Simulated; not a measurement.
# HfS2 monolayer (1T): modes against biaxial strain in the plane of the sheet, part 3 of 3

Wanted: the shifts of the zone-centre modes of HfS2 monolayer (1T) with strain.

DFT PBE, scalar-relativistic, plane waves, PAW; PAW set soft_1.

So far, highest optical mode at the zone centre (no LO-TO term) (cm⁻¹): step 4 (zone-centre response at rest) 314; step 6 (strain 5 %) 286.

## Step 7: Relaxation of a member: biaxial strain of -3 % in the plane of the sheet

The cell takes a biaxial strain of -3 % in the plane of the sheet. The cell is held, and the atoms relax in it.

Contents of input.yaml:

```yaml
crystal:
  lattice:
    - [3.5423704303, 0.0, 0.0]
    - [-1.7711852151, 3.0677827822, 0.0]
    - [0.0, 0.0, 29.504]
  atoms:
    - { symbol: Hf, position: [0.0, 0.0, 0.3389370933] }
    - { symbol: S, position: [0.3333333333, 0.6666666667, 0.3890632083] }
    - { symbol: S, position: [0.6666666667, 0.3333333333, 0.2888109783] }
  periodic: [true, true, false]
kpoints:
  mp_grid: { grid: [9, 9, 1] }
hamiltonian:
  xc: pbe
  pseudopotentials: { kind: paw, paw: { folder: soft_1 } }
scf:
  occupations: { method: gaussian, width: 0.02 }
output:
  forces: true
  stress: true
  eigenvalues: true
relax:
  adjacent_minimum: "off"
  f_tol: 0.001
  max_steps: 60
```

The run is started by

```bash
$ dft run input.yaml --threads 4 --pin off --max-ram 16384MiB --backend cpu --events-out ev --progress --plain --runs-dir out
```

Numbers of over 12 decimals in the logs are rounded to 6 here.

The log of the run:

```text
[...]
Crystal: 3 atoms, lattice volume = 320.627 Å³
Basis set: ecut = 420 eV, 6213 PW (Γ), exchange–correlation on 48×48×400 points (8 copies of the dense FFT grid, shifted against one another)
Bands: 23, of which v1, the nominal top of the filled ones, is band 19 counted from 1 (18 counted from 0)
Symmetry: 12 space group operations
[...]
--- Relaxed structure (5 steps of the walk, 5 accepted, 0 SCFs on fresh bases) ---
  F+E_penalty+E_count = -17530.98277501 eV   max|allowed force component| = 3.142e-5 eV/Å
  cell:  # Å, volume = 320.6265 Å³
    - [3.542370, -2.8867552996954562e-11, 0.0]
    - [-1.771185, 3.067783, 0.0]
    - [0.0, 0.0, 29.504]
  atoms:
    - { symbol: Hf, position: [0, 0, 0.338937] }
    - { symbol: S, position: [0.333333, 0.666667, 0.389602] }
    - { symbol: S, position: [0.666667, 0.333333, 0.288272] }
[key lines of the parts left out:]
SCF converged after 4 iterations
Free energy (F): -17530.982775 eV
Fermi energy:    -5.680467 eV
P = ½ c Tr σ = 3.2155 N/m
```

Run time: 6.7 s. Hardware: 4 threads of Arm Neoverse V2, shared host; peak memory 0.6 GiB.

Step by step:

```tsv
step	energy less that of the first step (eV)	largest force component (eV/Å)
1	0.0000	0.2066
2	-0.0001	0.1996
3	-0.0033	0.0046
4	-0.0033	0.0045
5	-0.0033	0.0000
```

Forces are held to the 12 operations that the run works with; a distortion that breaks them can't arise in this run.

The atoms that moved most (Å):

```tsv
atom	dx	dy	dz	length
S3	0.000	0.000	-0.016	0.016
S2	0.000	0.000	0.016	0.016
```

Final coordinates:

```
Hf S
1.0
     3.54237    0.00000    0.00000
    -1.77119    3.06778    0.00000
     0.00000    0.00000   29.50400
Hf S
1 2
Direct
  0.00000 0.00000 0.33894
  0.33333 0.66667 0.38960
  0.66667 0.33333 0.28827
```

Numbers from this step:

```yaml
gap_on_the_k_mesh: 0.9320 eV
area_per_atom: 3.622 Å²
```

The largest force component left is 0.031 meV/Å.

## Step 8: Modes of this member: biaxial strain of -3 % in the plane of the sheet

The zone-centre modes follow for biaxial strain of -3 % in the plane of the sheet.

input.yaml, the sections that differ from step 7:

```yaml
crystal:
  lattice:
    - [3.5423704303, 0.0, 0.0]
    - [-1.7711852151, 3.0677827822, 0.0]
    - [0.0, 0.0, 29.504]
  atoms:
    - { symbol: Hf, position: [0.0, 0.0, 0.3389370933] }
    - { symbol: S, position: [0.3333333333, 0.6666666667, 0.3896024562] }
    - { symbol: S, position: [0.6666666667, 0.3333333333, 0.2882717304] }
  periodic: [true, true, false]
scf:
  occupations: { method: fixed }
output:
  eigenvalues: true
phonons:
  method: dfpt
# kpoints, hamiltonian: as in step 7
# relax: removed
```

The log of the run:

```text
[...]
Crystal: 3 atoms, lattice volume = 320.627 Å³
Basis set: ecut = 420 eV, 6213 PW (Γ), exchange–correlation on 48×48×400 points (8 copies of the dense FFT grid, shifted against one another)
Bands: 23, of which v1, the nominal top of the filled ones, is band 19 counted from 1 (18 counted from 0)
Symmetry: 12 space group operations
[...]
k-point 2: bands = [... 15 lower, -8.5506, -8.4935, -6.9936, -6.9085, -4.6049, -2.9694, -2.8017, -1.2795]
  k-point 24: bands = [... 15 lower, -8.8810, -8.5746, -8.4071, -7.3871, -3.7131, -3.4465, -1.7087, -1.0523]
[...]
ASR residual: 1.215e-4 → 0.000e0 eV/Å²; symmetrization residual: 6.818e-6 eV/Å²
[...]
ASR residual per site (eV/Å²): 1.22e-4 6.08e-5 5.71e-5
  Γ frequencies (cm⁻¹): 0.00 0.00 0.00 145.13 145.13 251.31 251.31 330.44 333.44
[...]
[key lines of the parts left out:]
SCF converged after 11 iterations
Free energy (F): -17530.982775 eV
Fermi energy:    -6.146229 eV
```

The job ended after 33 s (4 threads; peak memory 1.1 GiB; 2 min of CPU time).

This step gave:

```yaml
gap_on_the_k_mesh: 0.9321 eV
sum_rule_residual_before_enforcement: 1.22e-4 eV/Å²
highest_optical_mode_at_the_zone_centre_no_lo_to_term: 333.4 cm⁻¹
lowest_optical_zone_centre_mode: 145.1 cm⁻¹
```

Without the LO-TO term. Patterns of degenerate modes are one choice out of their space. Modes at Γ, with each element's share of the kinetic energy:

```tsv
mode	frequency (cm⁻¹)	symmetry	Hf %	S %
1	0.0	acoustic	74	26
2	0.0	acoustic	74	26
3	0.0	acoustic	74	26
4	145.1	Eu	26	74
5	145.1	Eu	26	74
6	251.3	Eg	0	100
7	251.3	Eg	0	100
8	330.4	A1g	0	100
9	333.4	A2u	26	74
```

The lowest optical mode is real, 145 cm⁻¹, and the highest lies at 333.4 cm⁻¹.

For the highest optical mode at the zone centre (no LO-TO term), step 4 gave 314 cm⁻¹; this run, with strain -3 %, gives 333 cm⁻¹ (+6 %).

## Step 9: The series together

The members are set side by side, also those not shown above.

Energies are extrapolated to zero smearing, and E0 is that at rest; the cell is clamped and the atoms are relaxed. State of the crystal along the series:

```tsv
strain (%)	E - E0 (meV/atom)	gap on mesh (eV)
-3	21.76	0.932
-2	9.456	1.072
-1	2.309	1.203
0	0	1.326
1	2.217	1.441
2	8.684	1.548
3	19.13	1.648
4	33.29	1.741
5	50.94	1.815
```

Optical modes are counted from below at rest and tracked from member to member by their patterns, and modes that stay within 0.3 cm⁻¹ of each other stand once; labels, where given, are those at rest; the cell is clamped and the atoms are relaxed. Optical modes along the series:

```tsv
strain (%)	optical mode 1 Eu (cm⁻¹)	optical mode 2 Eg (cm⁻¹)	optical mode 3 A2u (cm⁻¹)	optical mode 4 A1g (cm⁻¹)
-3	145.1	251.3	333.4	330.4
-2	144.8	251	326.8	325.1
-1	143.5	250.6	320	319.7
0	141.4	250	313.2	314.2
1	138.4	249.3	306.3	308.6
2	134.7	248.5	299.5	302.9
3	130.4	247.6	292.7	297.2
4	125.4	246.7	285.9	291.4
5	119.9	245.7	279.2	285.6
```

Value and slope at zero strain of a cubic (a lower polynomial where under five rows exist) through the rows within 2 % of rest. Slopes at rest:

```tsv
mode	frequency (cm⁻¹)	shift per percent of strain (cm⁻¹)
optical mode 1 Eu	141.4	-2.59
optical mode 2 Eg	250	-0.65
optical mode 3 A2u	313.2	-6.83
optical mode 4 A1g	314.2	-5.53
```

## Step 10: What came out

```
members                                                          : 9
highest optical mode at the zone centre (no LO-TO term), at rest : 314.2 cm⁻¹
optical mode 1 Eu, shift per percent                             : -2.59 cm⁻¹
optical mode 2 Eg, shift per percent                             : -0.65 cm⁻¹
optical mode 3 A2u, shift per percent                            : -6.83 cm⁻¹
optical mode 4 A1g, shift per percent                            : -5.53 cm⁻¹
```

What this shows: Within 2 % of rest optical mode 1 Eu bends away from a straight line, so a single slope holds only near rest. The fastest shift in the table of slopes is -6.8 cm⁻¹ for each percent (optical mode 3 A2u). These are harmonic frequencies at zero temperature: anharmonic shifts, linewidths and thermal expansion are left out. Spin-orbit coupling is left out, which can matter for the heavy elements here. The starting cell was built on a prototype and not taken from a measurement. Only the zone centre was solved, so an instability at another wavevector cannot show here. In a sheet the LO-TO splitting vanishes at the zone centre, so no such term is missing here.

[Logs are printed without paths, hosts, clocks, repeated set-up lines and the standing remarks that a program may print on its own settings, such as how far it seeks lower states.]

[Hosts, paths, dates, database ids (printed as entryN), source tags and the programs' standing remarks are cut or masked in the printed files.]
